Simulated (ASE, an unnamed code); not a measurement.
**A ladder of settings on 1/2<111> screw dislocation dipole in Li (120 atoms)**

One fixed geometry of 1/2<111> screw dislocation dipole in Li (120 atoms) is solved on a ladder of settings.

Program: the unnamed code. Level of theory: Kohn-Sham DFT, PBE, PAW (set soft_2), plane waves. Results are calculated unless marked as measured.

In doubt: the hybrid run may have settled on a false gap or state (step 3), so the values of those runs are not to be relied on; a hybrid run on one k-point (step 3), which bears on gaps, levels and energies.

## 1. The starting structure

The cell holds 120 atoms: 120 Li. Cell: a = 34.391 Å, b = 24.866 Å, c = 3.040 Å, α = 93.5°, β = 90.0°, γ = 90.0°. It derives from Li (bcc). Bcc Li (a = 3.51 Å), x, y, z along [11-2], [-110], [111], 4 x 5 x 1 period; two opposite 1/2<111> screw dislocations along z, half a cell apart on one glide plane, laid by the isotropic elastic field summed over images, cell tilted by half the Burgers vector; not relaxed, displaced by a Gaussian of 0.02 Å.

Before any run, some limits are plain. The cell is under 6 Å thick along one periodic direction, so every atom has periodic images of itself close by, which move with it. The host structure and its lattice constant were typed by rule, without a check against the phase diagram.

## 2. Plane-wave single point

The first run fixes the reference, at a cutoff of 420 eV.

Input file input.yaml:

```yaml
crystal:
  lattice:
    - [34.39084, 0.0, 0.0]
    - [0.0, 24.81945, -1.51985]
    - [0.0, 0.0, 3.03975]
  atoms:
    - { symbol: Li, position: [0.87594, 0.09951, 0.175] }
    - { symbol: Li, position: [0.95771, 0.1007, 0.4836] }
    - { symbol: Li, position: [0.75101, 0.99939, 0.16387] }
    - { symbol: Li, position: [0.83319, 0.00118, 0.4744] }
    - { symbol: Li, position: [0.91648, 0.99969, 0.82196] }
    - { symbol: Li, position: [0.87436, 0.29986, 0.19464] }
    - { symbol: Li, position: [0.95836, 0.30047, 0.49735] }
    - { symbol: Li, position: [0.75067, 0.20073, 0.27474] }
    - { symbol: Li, position: [0.83386, 0.19945, 0.5511] }
    - { symbol: Li, position: [0.91612, 0.19978, 0.85431] }
    - { symbol: Li, position: [0.6246, 0.09968, 0.24411] }
    - { symbol: Li, position: [0.70784, 0.09946, 0.56166] }
    - { symbol: Li, position: [0.79102, 0.10019, 0.8799] }
    - { symbol: Li, position: [0.50043, 0.99985, 0.16959] }
    - { symbol: Li, position: [0.5829, 0.00136, 0.50871] }
    - { symbol: Li, position: [0.6663, 0.00015, 0.85015] }
    - { symbol: Li, position: [0.87507, 0.5005, 0.10624] }
    - { symbol: Li, position: [0.95813, 0.49908, 0.45124] }
    - { symbol: Li, position: [0.74988, 0.40047, 0.43277] }
    - { symbol: Li, position: [0.83387, 0.40023, 0.53137] }
    - { symbol: Li, position: [0.91623, 0.40101, 0.82593] }
    - { symbol: Li, position: [0.62483, 0.30039, 0.43557] }
    - { symbol: Li, position: [0.70899, 0.30122, 0.72881] }
    - { symbol: Li, position: [0.79085, 0.29884, 0.94] }
    - { symbol: Li, position: [0.50009, 0.20071, 0.35203] }
    - { symbol: Li, position: [0.58216, 0.19975, 0.68264] }
    - { symbol: Li, position: [0.6668, 0.20061, 0.98367] }
    - { symbol: Li, position: [0.37488, 0.10015, 0.2449] }
    - { symbol: Li, position: [0.45845, 0.1001, 0.58474] }
    - { symbol: Li, position: [0.54189, 0.1001, 0.93214] }
    - { symbol: Li, position: [0.2507, 0.00015, 0.15645] }
    - { symbol: Li, position: [0.33296, 0.00034, 0.5009] }
    - { symbol: Li, position: [0.41647, 4.0e-05, 0.83551] }
    - { symbol: Li, position: [0.87541, 0.69964, 0.07986] }
    - { symbol: Li, position: [0.95857, 0.70048, 0.42179] }
    - { symbol: Li, position: [0.7501, 0.6006, 0.93289] }
    - { symbol: Li, position: [0.83318, 0.60003, 0.36349] }
    - { symbol: Li, position: [0.91685, 0.60068, 0.75047] }
    - { symbol: Li, position: [0.6252, 0.49894, 0.70645] }
    - { symbol: Li, position: [0.70739, 0.5009, 0.08831] }
    - { symbol: Li, position: [0.79165, 0.49938, 0.68146] }
    - { symbol: Li, position: [0.50114, 0.3985, 0.58024] }
    - { symbol: Li, position: [0.58428, 0.40027, 0.89544] }
    - { symbol: Li, position: [0.66717, 0.39985, 0.21285] }
    - { symbol: Li, position: [0.37428, 0.30044, 0.42571] }
    - { symbol: Li, position: [0.45797, 0.30042, 0.77574] }
    - { symbol: Li, position: [0.54213, 0.30004, 0.11913] }
    - { symbol: Li, position: [0.24994, 0.2007, 0.25503] }
    - { symbol: Li, position: [0.33364, 0.20011, 0.63585] }
    - { symbol: Li, position: [0.41703, 0.20019, 0.00778] }
    - { symbol: Li, position: [0.12482, 0.09804, 0.1779] }
    - { symbol: Li, position: [0.20961, 0.10036, 0.52503] }
    - { symbol: Li, position: [0.29159, 0.0999, 0.88537] }
    - { symbol: Li, position: [0.99935, 0.99958, 0.13855] }
    - { symbol: Li, position: [0.08348, 0.99976, 0.48298] }
    - { symbol: Li, position: [0.16657, 0.00079, 0.81979] }
    - { symbol: Li, position: [0.87627, 0.89847, 0.11504] }
    - { symbol: Li, position: [0.95886, 0.90204, 0.45721] }
    - { symbol: Li, position: [0.75003, 0.79982, 0.06368] }
    - { symbol: Li, position: [0.83317, 0.80055, 0.41268] }
    - { symbol: Li, position: [0.91593, 0.80025, 0.77032] }
    - { symbol: Li, position: [0.62575, 0.69991, 0.93278] }
    - { symbol: Li, position: [0.70866, 0.70019, 0.30918] }
    - { symbol: Li, position: [0.79162, 0.70094, 0.69643] }
    - { symbol: Li, position: [0.50111, 0.6009, 0.82132] }
    - { symbol: Li, position: [0.58239, 0.60049, 0.1591] }
    - { symbol: Li, position: [0.66714, 0.60084, 0.52055] }
    - { symbol: Li, position: [0.37548, 0.49955, 0.72932] }
    - { symbol: Li, position: [0.45756, 0.49858, 0.0218] }
    - { symbol: Li, position: [0.54115, 0.4991, 0.37724] }
    - { symbol: Li, position: [0.24981, 0.39892, 0.30049] }
    - { symbol: Li, position: [0.33299, 0.399, 0.86722] }
    - { symbol: Li, position: [0.41703, 0.39965, 0.24109] }
    - { symbol: Li, position: [0.12508, 0.3013, 0.18883] }
    - { symbol: Li, position: [0.20924, 0.30009, 0.56563] }
    - { symbol: Li, position: [0.29309, 0.29956, 0.00867] }
    - { symbol: Li, position: [0.99959, 0.19984, 0.17267] }
    - { symbol: Li, position: [0.08345, 0.20053, 0.52218] }
    [... 36 atom lines left out ...]
    - { symbol: Li, position: [0.29141, 0.90026, 0.77381] }
    - { symbol: Li, position: [0.0, 0.79986, 0.10698] }
    - { symbol: Li, position: [0.0836, 0.79905, 0.44419] }
    - { symbol: Li, position: [0.1672, 0.79984, 0.76169] }
    - { symbol: Li, position: [0.04126, 0.69957, 0.76648] }
    - { symbol: Li, position: [0.04156, 0.89964, 0.78729] }
kpoints:
  mp_grid: { grid: [1, 1, 7] }
hamiltonian:
  xc: pbe
scf:
  occupations: { method: fermi_dirac, width: 0.1 }
output:
  forces: true
  stress: true
  populations: true
  dos:
    method: { smearing: { sigma: 0.08 } }
    de: 0.1
    projected: { site_lists: { Li: [Li] } }
  eigenvalues: true
  write_density: true
  write_potential: true
  volumetric_format: npy
```

The run is started by

```sh
> dft run input.yaml --threads 4 --pin off --max-ram 8192MiB --backend cpu --events-out ev --progress --plain --runs-dir out
```

Numbers of over 12 decimals in the logs are rounded to 6 here.

What it wrote:

```text
Engine: dft, aarch64-unknown-linux-gnu
Pseudopotentials: kind: paw
Pseudopotential: Li, paw, valence charge 3, recommended cutoff 420 eV (normal), Li.paw
[... 5 lines on functional and potentials left out ...]
Crystal: 120 atoms, lattice volume = 2594.614 Å³
Basis set: ecut = 420 eV, 50437 PW (Γ), exchange–correlation on 480×360×48 points (8 copies of the dense FFT grid, shifted against one another)
Bands: 300, of which v1, the nominal top of the filled ones, is band 180 counted from 1 (179 counted from 0)
Symmetry: 1 space group operations
Space group: P1 (ITA 1), of the structure as read, at distance tolerance 1.4e-4 Å
k-points: 4 of 7 (time reversal used)
[... 3 lines on functional and potentials left out ...]
Initial density: superposition of atomic densities (neutral atoms: chi_scale 0, normalization atom), corrected by the library's trained network
Initial wavefunctions: pseudopotential atomic-orbital guess
Functional: x = pbe(κ = 0.804, μ = 0.219515), c = pbe(β = 0.066725)
SCF iter   1: F=—  HF=-24562.840691 eV  |F-HF|=—  |Δ(HF+E_count)|=         —  Δρ=3.05e-4  dr2=3.62e-2  ethr=1.77e-3  ⟨swp⟩=10.0  Hψ=7164  notcnv=0  defer=188
preconditioner: auto → Kerker (q_TF=auto, 1.963 Å⁻¹)  [metal: Δε(μ)=0.023 eV  Ē_g=3.848 eV  σ=0.100 eV  W_gap=0.06  n_scr=258 (ndim 8)  ℏωp=8.0 eV  f_vac=0.000  D(μ)=54.30/eV (n_scr^D=258)]
SCF iter   2: F=—  HF=-24562.831450 eV  |F-HF|=—  |Δ(HF+E_count)|=   9.24e-3  Δρ=2.03e-4  dr2=1.39e-2  ethr=1.01e-5  ⟨swp⟩=3.5  Hψ=1531  notcnv=0  defer=139
SCF iter   3: F=—  HF=-24562.831257 eV  |F-HF|=—  |Δ(HF+E_count)|=   1.93e-4  Δρ=4.96e-5  dr2=3.64e-4  ethr=3.85e-6  ⟨swp⟩=1.0  Hψ=1021  notcnv=0  defer=139
SCF iter   4: F=—  HF=-24562.831213 eV  |F-HF|=—  |Δ(HF+E_count)|=   4.41e-5  Δρ=2.59e-5  dr2=1.20e-4  ethr=1.01e-7  ⟨swp⟩=1.2  Hψ=1043  notcnv=0  defer=139
SCF iter   5: F=—  HF=-24562.831240 eV  |F-HF|=—  |Δ(HF+E_count)|=   2.74e-5  Δρ=4.53e-6  dr2=1.72e-6  ethr=3.33e-8  ⟨swp⟩=1.0  Hψ=1021  notcnv=0  defer=139
SCF iter   6: F=—  HF=-24562.831357 eV  |F-HF|=—  |Δ(HF+E_count)|=   1.17e-4  Δρ=1.42e-6  dr2=1.93e-7  ethr=4.77e-10  ⟨swp⟩=2.0  Hψ=2000  notcnv=0  defer=139
SCF iter   7: F=-24562.831357 eV  HF=-24562.831357 eV  |F-HF|=1.49e-8  |Δ(HF+E_count)|=   3.56e-8  Δρ=3.08e-7  dr2=1.93e-8  ethr=2.78e-11  ⟨swp⟩=21.2  Hψ=8414  notcnv=0
SCF 1 converged in 7 iterations: F = -24562.831357 eV  dr2 = 1.93e-8
  greatest PAW one-centre occupation: 1.000 electrons in one spin orbital (limit 2), on the Li atom at site 83 (counted from 0), in its partial waves of l = 0
SCF converged after 7 iterations
Free energy (F): -24562.831357 eV
Harris-Foulkes:  -24562.831357 eV  (|F-HF|=1.49e-8)
Internal energy: -24561.026668 eV  (E = F + TS)
E sigma→0 (E₀):  -24561.929012 eV
Entropy (-TS):   -1.804689 eV (-15.039 meV/atom)
Fermi energy:    0.818815 eV
--- Per-component energies (eV) ---
  E_band       = -11054.917666
  E_kinetic    = 2518.902202
  E_local      = -16101.950307  (includes V_loc(G=0)·N_el)
  E_nonlocal   = -3992.656466
  E_hartree    = 4788.160265
  E_xc         = -1195.936531
  E_vxc        = -1539.060376  (∫ρ·V_xc dr)
  E_paw        = -2520.397742  (= ΣΔE_a)
  E_vpaw       = -1516.476405  (= ΣTr[D̂ρ^β])
  E_aug_tail   = 0.001459  (compensation charges beyond the density's cutoff)
  E_ewald      = -8057.149547
  E_smearing   = -1.804689  (= −TS)
  E_closure    = -0.000000  (closes the sum)
  Σ components = -24562.831357   (vs F -24562.831357, Δ=0.00e0)
--- Forces (eV/Å), atoms counted from 1 ---
  atom   1  Li    -0.04809486     0.02518991    -0.00867688
  atom   2  Li     0.03240097    -0.02716457     0.02068373
  atom   3  Li    -0.05753240     0.01134345     0.00233103
  atom   4  Li     0.02802276    -0.03447327     0.01636239
  atom   5  Li    -0.00277705     0.01611263    -0.01753467
  atom   6  Li     0.03638318     0.00283154    -0.00511356
  atom   7  Li    -0.00814871    -0.00478074     0.00865739
  atom   8  Li    -0.04218949    -0.00273844     0.01195244
  atom   9  Li    -0.00922522     0.00799731    -0.00412867
  atom  10  Li     0.03736085     0.01921130    -0.00678651
  atom  11  Li     0.00965279     0.03763580     0.00784783
  atom  12  Li     0.01275169     0.02026295    -0.00282477
  atom  13  Li     0.02835837     0.00925462    -0.00852057
  atom  14  Li    -0.03050676     0.00506390     0.00386804
[...]
atom 119  Li     0.01535117     0.00922787    -0.00065026
  atom 120  Li    -0.01205167     0.00045109    -0.00278825
  max |Σ_I F_I| component: 1.03e-6 eV/Å
--- Stress (GPa, compression-positive) ---
       -0.896730      -0.002806       0.051758
       -0.002806      -0.510639       0.114349
        0.051758       0.114349      -1.014466
  P = ⅓ Tr σ = -0.8073 GPa (-8.073 kbar)
--- Band table (eV) ---
  k-point 0: bands = ["-45.8628", "-45.8543", "-45.8472", "-45.8399", [... 284 levels ...], "5.2770", "5.2869", "5.2949", "5.3002", "5.3037", "5.5492", "5.5585", "6.0948", "6.0987", "6.1087", "6.1140", "6.3338"]
[...]
--- Löwdin populations: 120 sites ---
  site symbol       q [e]
     0     Li      2.9094
     1     Li      2.9123
     2     Li      2.9096
[...]
119     Li      2.9107
  spilling = 0.029950 (of n_electrons = 360.000000)
```

Run time: 10 min. Hardware: 4 threads of Arm Neoverse N1, shared host; peak memory 5.8 GiB.

In the SCF lines HF is the Harris–Foulkes energy and dr2 the Hartree energy of the density residual, in eV; the loop may stop once dr2 is under the threshold and the program's other checks hold. Hψ counts applications of the Hamiltonian.

The program notes that it cut back its work space to fit the memory limit.

The run gave:

```
free energy                             : -24562.8314 eV
free energy per atom                    : -204.6903 eV/atom
SCF cycles                              : 7
pressure                                : -0.8073 GPa
r.m.s. force component                  : 0.02645 eV/Å
longest force                           : 0.1563 eV/Å
Fermi energy                            : 0.8188 eV
levels partly filled by over 2 per cent : 94
spilling of the projection              : 0.02995
```

The r.m.s. force component of 0.026 eV/Å and the pressure of -0.81 GPa set the scale for the differences below.

## 3. Functional PBE0 (Γ alone)

PBE0 mixes in a quarter of exact exchange at all ranges. Besides, the k-mesh goes from 1×1×7 to 1×1×1.

This step: Kohn-Sham DFT, PBE0, PAW (set soft_2), plane waves (unnamed code).

input.yaml, the sections that differ from step 2:

```yaml
kpoints:
  mp_grid: { grid: [1, 1, 1] }
hamiltonian:
  xc: pbe0
output:
  forces: true
  stress: true
  populations: intrinsic
  dos:
    method: { smearing: { sigma: 0.1 } }
    de: 0.1
    projected: { site_lists: { Li: [Li] } }
  eigenvalues: true
# crystal, scf: as in step 2
```

What it wrote:

```text
Warning: output.stress: scf.convergence.dr2_threshold = 1e-7 eV (the SCF's general default) is looser than the 1.6e-9 eV advised for a printed stress (1e-10 eV for each atom of the cell: 120, of which 16 are counted). What an SCF threshold leaves in a stress goes as its square root, and in the free energy as the threshold itself, and one threshold admits the most on a small cell: [...]
Warning: output.stress: scf.exx.energy_threshold = 1e-6 eV is looser than the 1.6e-7 eV advised for a stress under a hybrid functional (1e-8 eV for each atom of the cell: 120, of which 16 are counted). Every SCF of the exchange loop can meet its threshold on dr2 while the loop round them stops early: [...]
[...]
Crystal: 120 atoms, lattice volume = 2594.614 Å³
Basis set: ecut = 420 eV, 50437 PW (Γ), exchange–correlation on 480×360×48 points (8 copies of the dense FFT grid, shifted against one another)
Bands: 300, of which v1, the nominal top of the filled ones, is band 180 counted from 1 (179 counted from 0)
Symmetry: 1 space group operations
[...]
k-points: 1
[...]
SCF iter   1: F=—  HF=-24665.907750 eV  |F-HF|=—  |Δ(HF+E_count)|=         —  Δρ=2.92e-3  dr2=2.82e-1  ethr=1.77e-3  ⟨swp⟩=14.0  Hψ=1945  notcnv=0  reapply=1
[...]
SCF iter   8: F=-24665.981929 eV  HF=-24665.981929 eV  |F-HF|=3.64e-12  |Δ(HF+E_count)|=  4.55e-10  Δρ=7.89e-8  dr2=2.41e-10  ethr=5.14e-12 (applied; sched 1.77e-12)  ⟨swp⟩=2.0  Hψ=505  notcnv=0
SCF 1 converged in 8 iterations: F = -24665.981929 eV  dr2 = 2.41e-10
[...]
the semilocal start has a gap of 0.002 eV: under exact exchange another state, often on complex orbitals, can lie lower than the one that it leads to. A single point with scf.lower_state_search: full and scf.eigensolver.gamma_real: false can look for it
[...]
Frozen-core exchange: fock
[...]
SCF iter  13: F=-24682.142571 eV  HF=-24682.142615 eV  |F-HF|=4.41e-5  |Δ(HF+E_count)|=   5.64e-5  Δρ=1.60e-5  dr2=5.43e-5  ethr=1.13e-8  ⟨swp⟩=3.0  Hψ=519  notcnv=0  defer=1
SCF 2 stopped early in 13 iterations: F = -24682.142571 eV  dr2 = 5.43e-5
  Residual-converged pass: ⟨swp⟩=3.0  Hψ=666  notcnv=0  max |occ|·‖R‖ = 3.8e-6 eV (tolerance 6.7e-6 eV)  dr2=5.41e-5  dr2_onsite=4.01e-7  max |Δocc| = 1.1e-9
[...]
hybrid outer 1: dexx = +1.773e-1 eV, tail = 2.00e-4 eV
Frozen-core exchange: fock
SCF iter   1: F=—  HF=-24682.137337 eV  |F-HF|=—  |Δ(HF+E_count)|=         —  Δρ=3.29e-5  dr2=5.30e-4  ethr=1.71e-7  ⟨swp⟩=17.0  Hψ=717  notcnv=0
[...]
SCF iter  33: F=-24682.143789 eV  HF=-24682.143789 eV  |F-HF|=1.04e-7  |Δ(HF+E_count)|=   5.50e-8  Δρ=1.44e-6  dr2=1.56e-7  ethr=3.34e-12 (applied; sched 1.58e-12)  ⟨swp⟩=4.0  Hψ=600  notcnv=0  defer=1
SCF 3 stopped early in 33 iterations: F = -24682.143789 eV  dr2 = 1.56e-7
[...]
hybrid outer 2: dexx = +2.298e-2 eV, tail = 1.97e-4 eV, Δε = 7.81e-2 eV (about 6.30e-3 eV left of the loop's levels), ΔF = 4.61e-3 eV/Å (tail 1.52e-1)
Frozen-core exchange: fock
SCF iter   1: F=—  HF=-24682.143762 eV  |F-HF|=—  |Δ(HF+E_count)|=         —  Δρ=7.22e-7  dr2=7.08e-8  ethr=7.52e-10  ⟨swp⟩=20.0  Hψ=714  notcnv=1
[...]
SCF iter  29: F=-24682.143762 eV  HF=-24682.143762 eV  |F-HF|=7.28e-12  |Δ(HF+E_count)|=    0.00e0  Δρ=2.98e-9  dr2=4.68e-12  ethr=5.52e-12 (applied; sched 1.00e-12)  ⟨swp⟩=2.0  Hψ=498  notcnv=0
SCF 4 converged in 29 iterations: F = -24682.143762 eV  dr2 = 4.68e-12
[...]
Frozen-core exchange: fock
SCF iter   1: F=—  HF=-24682.143762 eV  |F-HF|=—  |Δ(HF+E_count)|=         —  Δρ=6.66e-9  dr2=1.20e-11  ethr=3.38e-12 (applied; sched 1.00e-12)  ⟨swp⟩=20.0  Hψ=875  notcnv=1
[...]
SCF iter   2: F=-24682.143762 eV  HF=-24682.143762 eV  |F-HF|=0.00e0  |Δ(HF+E_count)|=    0.00e0  Δρ=6.59e-9  dr2=1.27e-11  ethr=5.52e-12 (applied; sched 1.00e-12)  ⟨swp⟩=2.0  Hψ=498  notcnv=0
SCF 5 converged in 2 iterations: F = -24682.143762 eV  dr2 = 1.27e-11
[...]
WARN: the filled states extend beyond the cell (their overlap across the Brillouin zone is 0.000, against 0 in a metal and nearly 1 for localised states). With one k-point a hybrid's gap, moments and forces can then be wrong. Use a denser k-mesh, or a larger cell for a defect
hybrid SCF converged: 4 outer / 77 inner (+8 warm-up), last move |dexx| = 5.00e-12 eV, tail = 4.61e-10 eV
Free energy (F): -24682.143762 eV
Frozen-core exchange: fock
[...]
Internal energy: -24681.183256 eV  (E = F + TS)
E sigma→0 (E₀):  -24681.663509 eV
Entropy (-TS):   -0.960506 eV (-8.004 meV/atom)
Fermi energy:    -0.222509 eV
[...]
--- Forces (eV/Å), atoms counted from 1 ---
  atom   1  Li    -0.05926520     0.02516915    -0.00916703
  atom   2  Li     0.03737319    -0.02427603     0.02053883
  atom   3  Li    -0.07341420     0.01710882     0.00169275
  atom   4  Li     0.03923209    -0.04264186     0.01594836
  atom   5  Li    -0.01593834     0.01506736    -0.01701150
  atom   6  Li     0.03473040     0.00110462    -0.00336021
  atom   7  Li    -0.01594748    -0.01019082     0.00934242
  atom   8  Li    -0.05663426    -0.00029815     0.01254236
  atom   9  Li    -0.00349433     0.00536450    -0.00481808
  atom  10  Li     0.04088061     0.03510569    -0.00681295
  atom  11  Li     0.01544819     0.05176590     0.00694998
  atom  12  Li     0.01398491     0.01808186    -0.00318001
  atom  13  Li     0.02735472     0.01537806    -0.00821405
  atom  14  Li    -0.03630815     0.00185422     0.00418144
[...]
atom 119  Li     0.02317421     0.00994680    -0.00069807
  atom 120  Li    -0.00741916    -0.00576225    -0.00224395
  max |Σ_I F_I| component: 1.88e-4 eV/Å
--- Stress (GPa, compression-positive) ---
        0.125136       0.098073       0.031532
        0.098073      -0.354269       0.001652
        0.031532       0.001652     -10.111100
  P = ⅓ Tr σ = -3.4467 GPa (-34.467 kbar)
--- Band table (eV) ---
[...]
--- intrinsic populations: 120 sites ---
  site symbol       q [e]
     0     Li      3.0038
     1     Li      2.9843
     2     Li      3.0154
[...]
119     Li      3.0108
  spilling = 0.000000 (of n_electrons = 360.000000)
```

It took 62 min on 4 threads; peak memory 6.8 GiB.

The program notes that the gap may close elsewhere in the zone, the gap was narrow in the semilocal warm-up, the stability of the SCF solution was not settled, the exchange threshold is loose for the stress and the SCF threshold is loose for the stress.

Keys that differ from the reference: hamiltonian.xc = "pbe0" and kpoints.mp_grid.grid = [1, 1, 1].

Forces differ from the reference by 6.7 meV/Å r.m.s.; the pressure by -2.6 GPa. It took 62 min and 85 cycles; the reference's time can't be set against it, since the two runs asked for unlike analyses. Against the run at Γ alone with the reference's functional, forces differ by 4.0 meV/Å r.m.s., and the level spacing by +0.14 eV.

(Part 1 of 2 ends here.)

[Logs are printed without paths, hosts, clocks, repeated set-up lines and the standing remarks that a program may print on its own settings, such as how far it seeks lower states.]

[Hosts, paths, dates, database ids (printed as entryN), source tags and the programs' standing remarks are cut or masked in the printed files.]
